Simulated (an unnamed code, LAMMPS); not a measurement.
# Energy and forces of amorphous Cd12Hg24S36 (72 atoms), part 2 of 2

Wanted: forces and levels of amorphous Cd12Hg24S36 (72 atoms).

unnamed code; Kohn-Sham DFT, PBE, PAW (set soft_2), plane waves.

The cell: 12 Cd, 24 Hg and 36 S. The quench rate of 300 K/ps is orders of magnitude faster than experiment. The network of bonds at the start is that of the classical potential that made the cell. Sampling is at Γ alone, for a cell whose shortest periodic width is 12 Å. No spin–orbit coupling is included.

So far: The structure; How the cell was made; Plane-wave single point.

## (3) Plane-wave single point (continued)

Electrostatic potential energy in the ac plane at fractional y = 0.882, with atoms of Cd and Hg and S within 0.2 Å of it. With pseudopotentials it is smooth inside the atoms' cores, unlike the true potential.

Ten even steps from '0' (-31 eV) to '9' (12 eV), each cell a mean:
```
56898888888889999999997678864457886
88875456888999999999999998632125899
99742124789999999999999999632235899
99742124799999988788999999865457999
99864446899999852125899999998889999
99998889999999610001799999999999999
99999999999999720002788889999999999
99999999998878875457862126999999999
99999999984113789999830203899999999
89999999971110589999951115899999888
78999999984113799999998779999999877
89999988898878999999999999999999887
99998522479999999999999999999999999
99985000048999999999998899999999999
99985000048999999999998899999999999
99998533579999998888999999999987899
99999988899999974224799999999865789
99999998668999840000489999999987899
99999985225899850000589999999999999
88889986335899986336899999999999999
88889998778999999889998889999999999
88899999999999999999973236999999998
46899999998999999999840102899999986
23799999988889999999961014888889973
```
Columns run along a (12.3 Å; values clipped at the 3rd and 97th percentile), rows up along c (12.3 Å). Atoms in or near the plane, at fractional coordinates: Cd at (0.15, 0.86), Cd at (0.83, 0.91), Hg at (0.49, 0.75), S at (0.66, 0.63), S at (0.67, 0.05), S at (0.34, 0.60).

Within 0.4 eV of the Fermi level the largest share is S p (82 % of the projected weight).

## (4) Structure statistics

These statistics describe the geometry on which the runs were made.

Density 6.45 g/cm³, 26.15 Å³ an atom.

Pair distribution functions g(r), in bins of 0.2 Å:

| r (Å) | total | S-S | S-Hg | S-Cd | Hg-Hg | Hg-Cd | Cd-Cd |
| --- | --- | --- | --- | --- | --- | --- | --- |
| 2.40 | 0.09 | 0.00 | 0.00 | 0.56 | 0.00 | 0.00 | 0.00 |
| 2.60 | 3.67 | 0.00 | 5.96 | 9.62 | 0.00 | 0.72 | 0.00 |
| 2.80 | 1.00 | 0.14 | 2.57 | 0.23 | 0.00 | 0.33 | 1.26 |
| 3.00 | 0.99 | 2.42 | 1.06 | 0.00 | 0.00 | 0.28 | 0.00 |
| 3.20 | 0.68 | 0.79 | 0.92 | 0.00 | 0.78 | 0.79 | 0.00 |
| 3.40 | 0.58 | 0.61 | 0.16 | 0.14 | 2.72 | 0.46 | 0.00 |
| 3.60 | 0.71 | 0.81 | 0.39 | 0.41 | 1.64 | 1.19 | 0.00 |
| 3.80 | 0.73 | 0.32 | 0.77 | 0.23 | 1.06 | 1.80 | 1.41 |
| 4.00 | 1.36 | 1.07 | 1.08 | 1.19 | 1.61 | 2.11 | 4.53 |
| 4.20 | 1.71 | 3.15 | 0.78 | 0.98 | 1.94 | 1.64 | 3.47 |
| 4.40 | 1.44 | 1.57 | 0.99 | 1.96 | 1.22 | 2.14 | 0.52 |
| 4.60 | 0.96 | 1.20 | 0.82 | 0.82 | 0.74 | 1.11 | 1.48 |
| 4.80 | 0.93 | 0.75 | 1.29 | 1.21 | 0.33 | 0.34 | 1.39 |
| 5.00 | 0.99 | 0.88 | 1.07 | 1.60 | 0.74 | 0.62 | 0.00 |
| 5.20 | 0.79 | 0.74 | 0.67 | 0.77 | 1.24 | 0.88 | 0.79 |
| 5.40 | 0.85 | 0.79 | 1.04 | 0.96 | 0.80 | 0.53 | 0.00 |
| 5.60 | 0.76 | 0.77 | 1.02 | 0.44 | 0.58 | 0.59 | 0.66 |
| 5.80 | 0.77 | 0.72 | 0.85 | 0.67 | 0.77 | 1.01 | 0.00 |
| 6.00 | 1.04 | 0.93 | 1.27 | 1.11 | 0.58 | 1.08 | 0.30 |

Bonds by pair of elements; cutoffs follow the first minimum of g(r), held within bounds set by covalent radii, and pairs that aren't listed don't count as bonded:

| pair A-B | cutoff (Å) | bonds | mean length (Å) | spread (Å) | shortest (Å) | B about A | A about B |
| --- | --- | --- | --- | --- | --- | --- | --- |
| S-Hg | 3.12 | 81 | 2.72 | 0.146 | 2.53 | 2.25 | 3.38 |
| S-Cd | 3.08 | 40 | 2.58 | 0.059 | 2.49 | 1.11 | 3.33 |

The cutoff for S-Hg falls short of the minimum of g(r), so counts run low and odd coordinations can be artefacts.

How many atoms have how many bonded neighbours:

| element | mean | 2 | 3 | 4 | 5 | 6 |
| --- | --- | --- | --- | --- | --- | --- |
| Cd | 3.33 | 1 | 6 | 5 | 0 | 0 |
| Hg | 3.38 | 5 | 7 | 10 | 2 | 0 |
| S | 3.36 | 5 | 15 | 15 | 0 | 1 |

Bond angles (no mean is given where the spread exceeds 20°):

| angle | count | mean (°) | spread (°) |
| --- | --- | --- | --- |
| S-Hg-S | 106 | - | - |
| Hg-S-Hg | 77 | - | - |
| Cd-S-Hg | 60 | 106 | 16.8 |
| S-Cd-S | 49 | 110 | 7 |
| Cd-S-Cd | 18 | 111 | 12.7 |

Bond length by coordination (bonds to H left out):

| element | coordination | atoms | mean bond length (Å) |
| --- | --- | --- | --- |
| Cd | 2 | 1 | 2.67 |
| Cd | 3 | 6 | 2.56 |
| Cd | 4 | 5 | 2.59 |
| Hg | 2 | 5 | 2.67 |
| Hg | 3 | 7 | 2.68 |
| Hg | 4 | 10 | 2.72 |
| Hg | 5 | 2 | 2.85 |
| S | 2 | 5 | 2.63 |
| S | 3 | 15 | 2.66 |
| S | 4 | 15 | 2.68 |
| S | 6 | 1 | 2.74 |

Rings of the network by King's shortest-path rule, up to 12 atoms, one path for each pair of neighbours; H, halogens, alkali and alkaline-earth atoms are left out, and the last column divides by all other atoms, bonded or not:

| ring size (atoms) | rings | per network atom |
| --- | --- | --- |
| 4 | 9 | 0.125 |
| 6 | 29 | 0.403 |
| 8 | 44 | 0.611 |
| 10 | 25 | 0.347 |
| 12 | 3 | 0.042 |

For some of the pairs, g(r) has its first main peak near 3.0 Å (S-S), 2.6 Å (S-Hg), 2.6 Å (S-Cd) and 3.4 Å (Hg-Hg). Rings of 8 atoms are the most common (40 % of those counted); sizes run from 4 to 12, where the search stops.

A closer look about Cd2, which bears the longest force: 10 atoms, nearest first, numbered in the order of the input, with positions taken from that point.

| atom | x | y | z | distance (Å) | bonds | Fx | Fy | Fz (eV/Å) |
| --- | --- | --- | --- | --- | --- | --- | --- | --- |
| Cd2 | 0.00 | 0.00 | 0.00 | 0.00 | 3 | -0.46 | 1.22 | 0.01 |
| S50 | -2.30 | -0.26 | 0.95 | 2.50 | 3 | 0.12 | 0.29 | -0.01 |
| S67 | 0.10 | 0.33 | -2.49 | 2.51 | 3 | -0.02 | -0.02 | 0.31 |
| S65 | 1.34 | 1.82 | 1.41 | 2.66 | 4 | -0.67 | 0.44 | -0.51 |
| Hg15 | 0.85 | -2.55 | -0.18 | 2.69 | 2 | 0.66 | -0.63 | 0.56 |
| Hg26 | 3.43 | -0.32 | 0.84 | 3.55 | 5 | 0.13 | 0.44 | 0.10 |
| Hg14 | -0.98 | 3.33 | 0.99 | 3.61 | 4 | 0.63 | 0.13 | 0.46 |
| Hg36 | 2.69 | -0.22 | -2.60 | 3.75 | 4 | 0.02 | 0.31 | -0.39 |
| S63 | 2.20 | -0.92 | 3.07 | 3.89 | 4 | 0.69 | 0.21 | 0.18 |
| Cd12 | -2.27 | -2.63 | 1.86 | 3.94 | 4 | -0.30 | -0.12 | 0.35 |

The column of bonds counts only the pairs S-Hg within 3.12 Å, S-Cd within 3.08 Å; other neighbours, such as metal atoms beside each other in a compound, aren't counted, and periodic images can show an atom twice.

## (5) Outcome

* free energy per atom: -6431.1268 eV/atom
* pressure: -0.5592 GPa
* r.m.s. force component: 0.3772 eV/Å
* wall time of the 1 DFT run: 28 s

What this shows: Counting bands leaves a spacing of only 0.042 eV (at Γ alone), which the smearing bridges: 2 levels are partly filled by over 2 %, so a gap, if any, is small at this level.

Caveats: The geometry was minimised with a classical potential after classical dynamics and isn't relaxed at this level: its force components are 0.38 eV/Å r.m.s.

Wall times in the study that this comes from, which may hold more runs than are used here (CdHg2S3, 72 atoms), on shared hosts:

| program | run | level | k-mesh | cutoff | hardware | wall time |
| --- | --- | --- | --- | --- | --- | --- |
| unnamed code | SCF and DOS | PBE | 1×1×1 | 420 eV | 8 threads of Arm Neoverse V2 | 28 s |

[Logs are printed without paths, hosts, clocks, repeated set-up lines and the standing remarks that a program may print on its own settings, such as how far it seeks lower states.]

[Hosts, paths, dates, database ids (printed as entryN), source tags and the programs' standing remarks are cut or masked in the printed files.]
